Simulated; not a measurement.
# 3-layer 1T-SnS2 (AB) in a perpendicular field

Wanted: the out-of-plane response of the 3-layer 1T-SnS2 (AB). A positive field points along +c.

Method: plane-wave DFT, PBE-D3(BJ), built-in PAW.

Report form: the programs' logs are mostly left out.

## Step 1: Set-up

The cell holds 9 atoms: 6 S and 3 Sn. Its edges and angles: a = 3.700 Å, b = 3.700 Å, c = 53.846 Å, α = 90.0°, β = 90.0°, γ = 120.0°. Regions: layer 1: 1T-SnS2, 3 atoms (2 S and 1 Sn); layer 2: 1T-SnS2, 3 atoms (2 S and 1 Sn); layer 3: 1T-SnS2, 3 atoms (2 S and 1 Sn). Vacuum lies along c.

## Step 2: Relaxation

The starting cell is a guess, so the in-plane lattice and the atoms are relaxed first, with the slab cut off from its images along the normal.

Input file input.yaml:

```yaml
crystal:
  lattice:
    - [3.7, 0.0, 0.0]
    - [-1.85, 3.204293994, 0.0]
    - [0.0, 0.0, 53.84550053]
  atoms:
    - { symbol: S, position: [0.6666666667, 0.3333333333, 0.3937190627] }
    - { symbol: Sn, position: [0.0, 0.0, 0.4105743879] }
    - { symbol: S, position: [0.3333333333, 0.6666666667, 0.4274297131] }
    - { symbol: S, position: [0.0, 0.0, 0.4831446748] }
    - { symbol: Sn, position: [0.3333333333, 0.6666666667, 0.5] }
    - { symbol: S, position: [0.6666666667, 0.3333333333, 0.5168553252] }
    - { symbol: S, position: [0.6666666667, 0.3333333333, 0.5725702869] }
    - { symbol: Sn, position: [0.0, 0.0, 0.5894256121] }
    - { symbol: S, position: [0.3333333333, 0.6666666667, 0.6062809373] }
  periodic: [true, true, false]
kpoints:
  mp_grid: { grid: [12, 12, 1] }
hamiltonian:
  xc: pbe
  dispersion: d3bj
scf:
  occupations: { method: fermi_dirac, width: 0.05 }
  convergence: { dr2_threshold: 1.0e-09 }
relax:
  f_tol: 0.004
  max_steps: 90
  cell: {}
output:
  write_potential: true
  write_density: true
  volumetric_format: npy
```

Run with:

```console
> dft run input.yaml --threads 4 --pin off --max-ram 8192MiB --backend cpu --events-out ev --progress --plain --runs-dir out
```

The job ended after 6.2 min (4 threads of Arm Neoverse V1, shared host; peak memory 1.3 GiB).

The steps of the relaxation:

| step | energy less that of the first step (eV) | largest force component (eV/Å) | volume (Å³) |
| --- | --- | --- | --- |
| 1 | 0.0000 | 6.1129 | 638.39 |
| 2 | -6.1626 | 3.2746 | 667.31 |
| 3 | -7.9573 | 1.9683 | 673.49 |
| 4 | -8.7255 | 1.2740 | 676.78 |
| 5 | -9.2568 | 1.1345 | 664.01 |
| 6 | -9.7014 | 0.8984 | 651.74 |
| 7 | -10.0524 | 0.6248 | 642.41 |
| 8 | -10.3053 | 0.3824 | 635.84 |
| 9 | -10.4699 | 0.2027 | 631.64 |
| 10 | -10.5623 | 0.0844 | 629.06 |
| 11 | -10.6025 | 0.0225 | 627.33 |
| 12 | -10.6094 | 0.0112 | 625.78 |
| 13 | -10.6095 | 0.0126 | 626.95 |
| 14 | -10.6099 | 0.0018 | 626.10 |
| 15* | -10.6089 | 0.0016 | 626.10 |
| 16 | -10.6089 | 0.0126 | 625.30 |
| 17 | -10.6089 | 0.0002 | 625.63 |
| 18* | -10.6089 | 0.0002 | 625.63 |

Relaxation steps marked * repeat the geometry before them on a plane-wave basis chosen anew for their cell, so energy and pressure can jump there. Relaxation step 16 was tried and not accepted.

The run keeps the 6 symmetry operations that it works with, so distortions that break them were not tested.

| cell as run | before | after | change |
| --- | --- | --- | --- |
| a (Å) | 3.700 | 3.663 | -1.0 % |
| b (Å) | 3.700 | 3.663 | -1.0 % |

The atoms that moved most (Å, along periodic axes as changes of fractional coordinates times the final cell, across vacuum about the mean position):

| atom | dx | dy | dz | length |
| --- | --- | --- | --- | --- |
| S9 | 0.000 | 0.000 | 2.132 | 2.132 |
| S1 | 0.000 | 0.000 | -1.914 | 1.914 |
| Sn8 | 0.000 | 0.000 | 1.555 | 1.555 |
| Sn2 | 0.000 | 0.000 | -1.338 | 1.338 |
| S7 | 0.000 | 0.000 | 0.979 | 0.979 |
| S4 | 0.000 | 0.000 | -0.790 | 0.790 |
| S3 | 0.000 | 0.000 | -0.765 | 0.765 |
| S6 | 0.000 | 0.000 | 0.357 | 0.357 |

The lattice constant a goes from 3.700 to 3.663 Å.

## Step 3: Single point, field 0, start network

A sawtooth potential applies the field, turning back in the middle of the vacuum. With the dipole correction the typed value is the field outside the slab. The induced dipole is small, so the SCF threshold is tight.

The cell differs from the one that the last finished run ended in (c 53.846 → 33.491 Å).

Input file input.yaml:

```yaml
crystal:
  lattice:
    - [3.6628580875, 0.0, 0.0]
    - [-1.8314290438, 3.1721281543, 0.0]
    - [0.0, 0.0, 33.4913514746]
  atoms:
    - { symbol: S, position: [0.6666666667, 0.3333333333, 0.2687260921] }
    - { symbol: Sn, position: [0.0, 0.0, 0.3130131268] }
    - { symbol: S, position: [0.3333333333, 0.6666666667, 0.3572173943] }
    - { symbol: S, position: [0.0, 0.0, 0.4460476974] }
    - { symbol: Sn, position: [0.3333333333, 0.6666666667, 0.4902497419] }
    - { symbol: S, position: [0.6666666667, 0.3333333333, 0.5345067962] }
    - { symbol: S, position: [0.6666666667, 0.3333333333, 0.642640098] }
    - { symbol: Sn, position: [0.0, 0.0, 0.6869436167] }
    - { symbol: S, position: [0.3333333333, 0.6666666667, 0.7312739079] }
kpoints:
  mp_grid: { grid: [18, 18, 1] }
  band_path:
    path: [[0, 0, 0], [0.5, 0, 0], [0.33333333, 0.33333333, 0], [0, 0, 0]]
    npoints: 16
hamiltonian:
  xc: pbe
  dispersion: d3bj
scf:
  occupations: { method: fermi_dirac, width: 0.02585 }
  convergence: { dr2_threshold: 1.0e-10 }
efield:
  axis: 3
  dipole_correction: true
  ramp_position: 0.97
  ramp_width: 0.06
  amplitude: 0
output:
  dos: { projected: true, e_range: [-6, 5] }
  write_potential: true
  write_density: true
  volumetric_format: npy
  elf: true
```

Run time: 41 s. Hardware: 4 threads; peak memory 1.2 GiB.

Numbers from this step:

```
gap on the k-mesh                  : 1.326 eV
dipole along the normal            : -1.09e-4 e·Å
gap along the path                 : 1.324 eV
smallest direct gap along the path : 1.543 eV
ionisation energy, upper face      : 6.738 eV
electron affinity, upper face      : 5.414 eV
gap, the smaller of path and mesh  : 1.324 eV
```

Running mean over a fixed 2.5 Å (it still follows the layers) of the planar mean; the ramp of the sawtooth is left out. The electron's electrostatic potential energy less the Fermi level by z:

| z (Å) | electron's electrostatic potential energy less the Fermi level (eV) |
| --- | --- |
| 4 | 6.04 |
| 5 | 6.04 |
| 6 | 6.02 |
| 7 | 5.54 |
| 8 | 1.91 |
| 9 | -2.19 |
| 10 | -4.03 |
| 11 | -4.03 |
| 12 | -2.13 |
| 13 | 1.43 |
| 14 | 1.16 |
| 15 | -2.41 |
| 16 | -4.08 |
| 17 | -3.97 |
| 18 | -1.91 |
| 19 | 2.21 |
| 20 | 3.74 |
| 21 | -0.260 |
| 22 | -3.35 |
| 23 | -4.12 |
| 24 | -3.36 |
| 25 | -0.268 |
| 26 | 4.11 |
| 27 | 5.94 |
| 28 | 6.04 |
| 29 | 6.04 |
| 30 | 6.05 |

The density of states has structure finer than the step of the table below, so its rows give means over 0.2 eV, whole bins alone (the curve runs from -6 to 2.63 eV). Peaks (eV: height): -2.80: 9.84, -1.59: 14.7, -1.45: 12.8, -1.29: 17.7, -0.98: 23.0, -0.76: 15.9, 1.94: 8.82.

Density of states against energy, zero at the Fermi level of the run, which the smearing sets inside the gap; means over each step:

| energy (eV) | density of states (states/eV a cell) |
| --- | --- |
| -5.8 | 1.73 |
| -5.6 | 1.32 |
| -5.4 | 0.504 |
| -5.2 | 0.332 |
| -5.0 | 2.71 |
| -4.8 | 4.82 |
| -4.6 | 6.10 |
| -4.4 | 3.96 |
| -4.2 | 3.53 |
| -4.0 | 3.86 |
| -3.8 | 4.37 |
| -3.6 | 4.88 |
| -3.4 | 5.46 |
| -3.2 | 6.70 |
| -3.0 | 8.79 |
| -2.8 | 7.79 |
| -2.6 | 6.66 |
| -2.4 | 4.44 |
| -2.2 | 3.87 |
| -2.0 | 4.17 |
| -1.8 | 6.59 |
| -1.6 | 10.4 |
| -1.4 | 10.5 |
| -1.2 | 11.5 |
| -1.0 | 15.1 |
| -0.8 | 11.9 |
| -0.6 | 0.348 |
| -0.4 | 0 |
| -0.2 | 0 |
| 0.0 | 0 |
| 0.2 | 0 |
| 0.4 | 0 |
| 0.6 | 0.108 |
| 0.8 | 0.760 |
| 1.0 | 1.54 |
| 1.2 | 2.41 |
| 1.4 | 2.81 |
| 1.6 | 3.69 |
| 1.8 | 5.76 |
| 2.0 | 6.73 |
| 2.2 | 5.02 |
| 2.4 | 1.27 |

Projected DOS per atom over height of the atomic layer and energy from the Fermi level. Layers: S Sn S S Sn S S Sn S from below.

Ten even steps from '0' (0.00 states/eV) to '9' (2.47 states/eV), each cell a mean:
```
000000000
232222232
121121121
010010010
000000000
000000000
000000000
000000000
304505302
808707909
706606607
302304303
202202202
313313414
424424423
212212212
212212211
111111111
222222222
111111000
000000000
101000111
```
Columns: height of the atomic layer (Å) from 9 to 24.5 (not evenly spaced); rows upwards: energy from the Fermi level (eV) from -5.96 to 2.59.

The electronic bands at the labelled points (eV, zero at the Fermi level of the run, which the smearing sets inside the gap):

| point | band 36 | band 37 | band 38 | band 39 | band 40 | band 41 | band 42 | band 43 |
| --- | --- | --- | --- | --- | --- | --- | --- | --- |
| Γ | -0.82 | -0.82 | -0.80 | -0.80 | 1.46 | 1.80 | 2.19 | 3.07 |
| halfway | -0.89 | -0.88 | -0.80 | -0.75 | 1.77 | 1.87 | 1.94 | 4.04 |
| M | -1.10 | -0.99 | -0.92 | -0.91 | 0.63 | 0.84 | 1.05 | 3.88 |
| halfway | -1.45 | -1.32 | -1.12 | -0.94 | 1.42 | 1.60 | 1.79 | 4.84 |
| K | -1.43 | -1.39 | -1.38 | -1.10 | 1.92 | 1.95 | 1.97 | 4.89 |
| halfway | -1.41 | -1.33 | -1.00 | -0.70 | 2.05 | 2.17 | 2.26 | 4.73 |
| Γ | -0.82 | -0.82 | -0.80 | -0.80 | 1.46 | 1.80 | 2.19 | 3.07 |

Valence density in the ca plane at fractional y = 0.000, with atoms of Sn and S within 0.2 Å of it. It is the smooth field of the valence electrons, not physical close to the nuclei.

Values in units of 1e0 e/Å³, 6 rows by 16 columns, each cell a mean:
```
0.0 0.0 0.0 0.0 0.0 0.0 0.0 0.1 3.4 3.7 0.1 0.0 0.5 0.9 0.5 0.1
0.0 0.0 0.0 0.0 0.0 0.0 0.0 0.2 0.4 0.4 0.2 0.1 0.1 0.5 0.3 0.2
0.0 0.0 0.0 0.0 0.0 0.0 0.1 0.3 0.2 0.2 0.3 0.1 0.0 0.1 0.3 0.4
0.0 0.0 0.0 0.0 0.0 0.0 0.1 0.3 0.2 0.2 0.3 0.1 0.1 0.2 0.2 0.3
0.0 0.0 0.0 0.0 0.0 0.0 0.0 0.2 0.8 0.9 0.2 0.0 0.2 0.7 0.4 0.1
0.0 0.0 0.0 0.0 0.0 0.0 0.0 0.1 5.1 5.5 0.1 0.0 0.5 0.8 0.6 0.1
```
Columns run along c (16.0 Å, from fractional 0.05 to 0.53 of the cell), rows up along a (3.7 Å). Atoms in or near the plane, at fractional coordinates: Sn at (0.31, 0.00), S at (0.45, 0.00).

ELF in the ca plane at fractional y = 0.000, with atoms of Sn and S within 0.2 Å of it. It is the smooth field of the valence electrons, not physical close to the nuclei.

Ten even steps from '0' (0.00) to '9' (0.92), each cell a mean:
```
00000000000000000000122100121000179942785100
00000000000000000011232212223210059988874111
00000000000000001234554222345541016888753223
00000000000000012567775322467764001344432235
00000000000000013678876312477876100001222236
00000000000000013577876312467875100122222236
00000000000000001356664322356652003677642235
00000000000000000123343222234320037999873212
00000000000000000000122100222100169976885100
00000000000000000000122000121000189820685200
```
Columns run along c (16.0 Å, from fractional 0.05 to 0.53 of the cell), rows up along a (3.7 Å). Atoms in or near the plane, at fractional coordinates: Sn at (0.31, 0.00), S at (0.45, 0.00).

Electrostatic potential energy in the ca plane at fractional y = 0.000, with atoms of Sn and S within 0.2 Å of it. With pseudopotentials it is smooth inside the atoms' cores, unlike the true potential.

Ten even steps from '0' (-20 eV) to '9' (7 eV), each cell a mean:
```
99999999999999999999861699327899995000047889
99999999999999999999873132157899997300267888
99999999999999999999876433578899999766677778
99999999999999999998777777777889999988765567
99999999999999999987778888877789999998764356
99999999999999999998778888877789999998764456
99999999999999999998877655678899999887776677
99999999999999999999875211368899998632577788
99999999999999999999861487137899996100058888
99999999999999999999851899527899984000037889
```
Columns run along c (16.0 Å, from fractional 0.05 to 0.53 of the cell; values clipped at the 3rd and 97th percentile), rows up along a (3.7 Å). Atoms in or near the plane, at fractional coordinates: Sn at (0.31, 0.00), S at (0.45, 0.00).

The gap is 1.32 eV, with the valence edge 6.74 eV and the conduction edge 5.41 eV under the upper vacuum level.

## Step 4: Single point, field 0.05 V/Å

Edit input.yaml of step 3 so:

```diff
@@ -31,5 +31,4 @@
   ramp_width: 0.06
-  amplitude: 0
+  amplitude: 0.05
 output:
-  dos: { projected: true, e_range: [-6, 5] }
   write_potential: true
@@ -37,2 +36 @@
   volumetric_format: npy
-  elf: true
```

It took 40 s on 4 threads; peak memory 1.1 GiB.

The dipole is 0.0466 e·Å, and the gap 1.246 eV.

## Step 5: Atoms held, field -0.05 V/Å

Edit input.yaml of step 4 so:

```diff
@@ -31,3 +31,3 @@
   ramp_width: 0.06
-  amplitude: 0.05
+  amplitude: -0.05
 output:
```

Wall time 41 s (4 threads); peak memory 1.1 GiB.

The dipole is -0.0468 e·Å, and the gap 1.305 eV.

## Step 6: Single point, field 0.1 V/Å

Edit input.yaml of step 5 so:

```diff
@@ -29,5 +29,5 @@
   dipole_correction: true
-  ramp_position: 0.97
-  ramp_width: 0.06
-  amplitude: -0.05
+  ramp_position: 0.9627
+  ramp_width: 0.0746
+  amplitude: 0.1
 output:
```

Wall time 41 s (4 threads); peak memory 1.1 GiB.

The dipole is 0.0933 e·Å, and the gap 1.133 eV.

## Step 7: Single point, field -0.1 V/Å

Edit input.yaml of step 6 so:

```diff
@@ -31,3 +31,3 @@
   ramp_width: 0.0746
-  amplitude: 0.1
+  amplitude: -0.1
 output:
```

The job ended after 40 s (4 threads; peak memory 1.1 GiB).

The dipole is -0.0935 e·Å, and the gap 1.243 eV.

## Step 8: Atoms held, field 0.2 V/Å

Edit input.yaml of step 7 so:

```diff
@@ -31,3 +31,3 @@
   ramp_width: 0.0746
-  amplitude: -0.1
+  amplitude: 0.2
 output:
```

The job ended after 42 s (4 threads; peak memory 1.1 GiB).

The dipole is 0.187 e·Å, and the gap 0.894 eV.

## Step 9: Single point, field -0.2 V/Å

Edit input.yaml of step 8 so:

```diff
@@ -31,3 +31,3 @@
   ramp_width: 0.0746
-  amplitude: 0.2
+  amplitude: -0.2
 output:
```

Elapsed: 42 s, on 4 threads; peak memory 1.1 GiB; 2.8 min of CPU time.

The dipole is -0.187 e·Å, and the gap 1.006 eV.

## Step 10: Single point, field 0.3 V/Å

Edit input.yaml of step 9 so:

```diff
@@ -29,5 +29,5 @@
   dipole_correction: true
-  ramp_position: 0.9627
-  ramp_width: 0.0746
-  amplitude: -0.2
+  ramp_position: 0.9605
+  ramp_width: 0.0789
+  amplitude: 0.3
 output:
```

The job ended after 45 s (4 threads; peak memory 1.1 GiB; 3 min of CPU time).

The dipole is 0.280 e·Å, and the gap 0.644 eV.

## Step 11: Atoms held, field -0.3 V/Å

Edit input.yaml of step 10 so:

```diff
@@ -31,3 +31,3 @@
   ramp_width: 0.0789
-  amplitude: 0.3
+  amplitude: -0.3
 output:
```

Run time: 46 s. Hardware: 4 threads; peak memory 1.1 GiB; 3 min of CPU time.

The dipole is -0.281 e·Å, and the gap 0.739 eV.

## Step 12: Single point, field 0.4 V/Å

Edit input.yaml of step 11 so:

```diff
@@ -29,5 +29,5 @@
   dipole_correction: true
-  ramp_position: 0.9605
-  ramp_width: 0.0789
-  amplitude: -0.3
+  ramp_position: 0.9328
+  ramp_width: 0.1344
+  amplitude: 0.4
 output:
```

Run time: 45 s. Hardware: 4 threads; peak memory 1.1 GiB.

The dipole is 0.374 e·Å, and the gap 0.390 eV.

## Step 13: Single point, field -0.4 V/Å

Edit input.yaml of step 12 so:

```diff
@@ -31,3 +31,3 @@
   ramp_width: 0.1344
-  amplitude: 0.4
+  amplitude: -0.4
 output:
```

Elapsed: 46 s, on 4 threads; peak memory 1.1 GiB; 3 min of CPU time.

The dipole is -0.375 e·Å, and the gap 0.472 eV.

## Step 14: Response, atoms held

This step: plane-wave DFT, PBE-D3(BJ), built-in PAW; response to a field along the normal, atoms held.

The dipoles give the slope, and the difference of two potentials shows where the field is screened.

This step gave:

```
equivalent conductor thickness p/(ε₀AE) : 14.54 Å
distance between the outer atoms        : 15.49 Å
```

Table of dipole of the cell by applied field:

| applied field (V/Å) | dipole of the cell (e·Å) |
| --- | --- |
| -0.400 | -0.375 |
| -0.300 | -0.281 |
| -0.200 | -0.187 |
| -0.100 | -0.0935 |
| -0.050 | -0.0468 |
| 0.000 | -1.1e-4 |
| 0.050 | 0.0466 |
| 0.100 | 0.0933 |
| 0.200 | 0.187 |
| 0.300 | 0.280 |
| 0.400 | 0.374 |

Local field over the applied field, running mean. From the potentials at -0.05 and 0.05 V/Å; running mean over 2.8 Å. The local field over applied field by z:

z (Å), local field over applied field and a bar:
```
        5      0.997 ##############################
        6      0.970 #############################
        7      0.819 ########################
        8      0.512 ##############
        9      0.216 #####
       10      0.076 #
       11      0.076 
       12      0.183 ####
       13      0.309 ########
       14      0.301 ########
       15      0.167 ###
       16      0.067 
       17      0.076 #
       18      0.213 #####
       19      0.437 ############
       20      0.491 ##############
       21      0.310 ########
       22      0.118 ##
       23      0.060 
       24      0.126 ##
       25      0.351 #########
       26      0.677 ####################
       27      0.921 ###########################
       28      0.990 ##############################
       29      0.999 ##############################
```

The induced electron density oscillates, so the rows of the table below give means over windows of 2.98 Å about each position, cut where the curve ends. Its maxima inside the range that stand out by 2 % of the span (Å: e/Å³ per V/Å): 8.0: 0.00356, 11.0: 0.00102, 14.1: 0.00246, 17.0: 9.3e-4, 20.7: 0.00325, 23.5: 9.8e-4. Its minima: 10.0: -1.0e-3, 12.8: -0.00243, 15.9: -9.3e-4, 18.8: -0.00324, 22.5: -9.8e-4, 25.5: -0.00358.

Electrons, planar mean, per unit field. Induced electron density against z; means over each step:

| z (Å) | induced electron density (e/Å³ per V/Å) |
| --- | --- |
| 5.51 | 1.4e-4 |
| 8.49 | 0.00158 |
| 11.47 | -6.5e-4 |
| 14.45 | 6.5e-4 |
| 17.43 | -7.7e-4 |
| 20.41 | 8.5e-4 |
| 23.39 | -3.0e-4 |
| 26.37 | -0.00150 |

The smaller of the gaps on the path and on the k-mesh, counted as 0 under 0.03 eV. Gap against applied field:

| applied field (V/Å) | gap (eV) |
| --- | --- |
| -0.400 | 0.472 |
| -0.300 | 0.740 |
| -0.200 | 1.01 |
| -0.100 | 1.24 |
| -0.050 | 1.31 |
| 0.000 | 1.32 |
| 0.050 | 1.25 |
| 0.100 | 1.13 |
| 0.200 | 0.894 |
| 0.300 | 0.644 |
| 0.400 | 0.390 |

By hand: between -0.05 and 0.05 V/Å the dipole changes by 0.09336 e·Å, a slope of 0.9336 e·Å²/V. A perfect conductor of thickness t has p = ε₀AEt, so t = 180.95 × 0.9336 / 11.619 = 14.54 Å (e/ε₀ = 180.95 V·Å, A in Å²).

The induced dipole is that of a conductor 14.54 Å thick.

## Step 15: Outcome

```json
{"gap without field": "1.32 eV", "ionisation energy, upper face": "6.74 eV", "electron affinity, upper face": "5.41 eV", "equivalent conductor thickness, atoms held": "14.5 Å"}
```

**Reading.** The induced dipole equals that of a perfect conductor 14.54 Å thick, while the outer atoms lie 15.49 Å apart; an out-of-plane ε follows only once a thickness t is chosen, by 1 − 1/ε = 14.54 Å / t. The gap goes from 1.32 eV to 0.47 eV at -0.4 V/Å. With the field reversed the gap is 0.39 eV at 0.4 V/Å. Semilocal functionals give gaps that are too small, and excitons are not included. Atoms moved by up to 2.1 Å in the relaxation, so the end structure is to be read from its coordinates and not from the name. Spin-orbit coupling is left out, which matters for the bands of elements this heavy.

[Logs are printed without paths, hosts, clocks, repeated set-up lines and the standing remarks that a program may print on its own settings, such as how far it seeks lower states.]

[Hosts, paths, dates, database ids (printed as entryN), source tags and the programs' standing remarks are cut or masked in the printed files.]

[Maps of the electrostatic potential energy from the program leave out the sawtooth potential of an applied field or a dipole correction, so their vacuum need not be flat; planar profiles and work functions include it.]

[The density of states shown here was stored with 400 of the rows of the run's finer table, so its peaks can read low, often by over a quarter, or be missed, and its means over a window can be off by a tenth or more.]
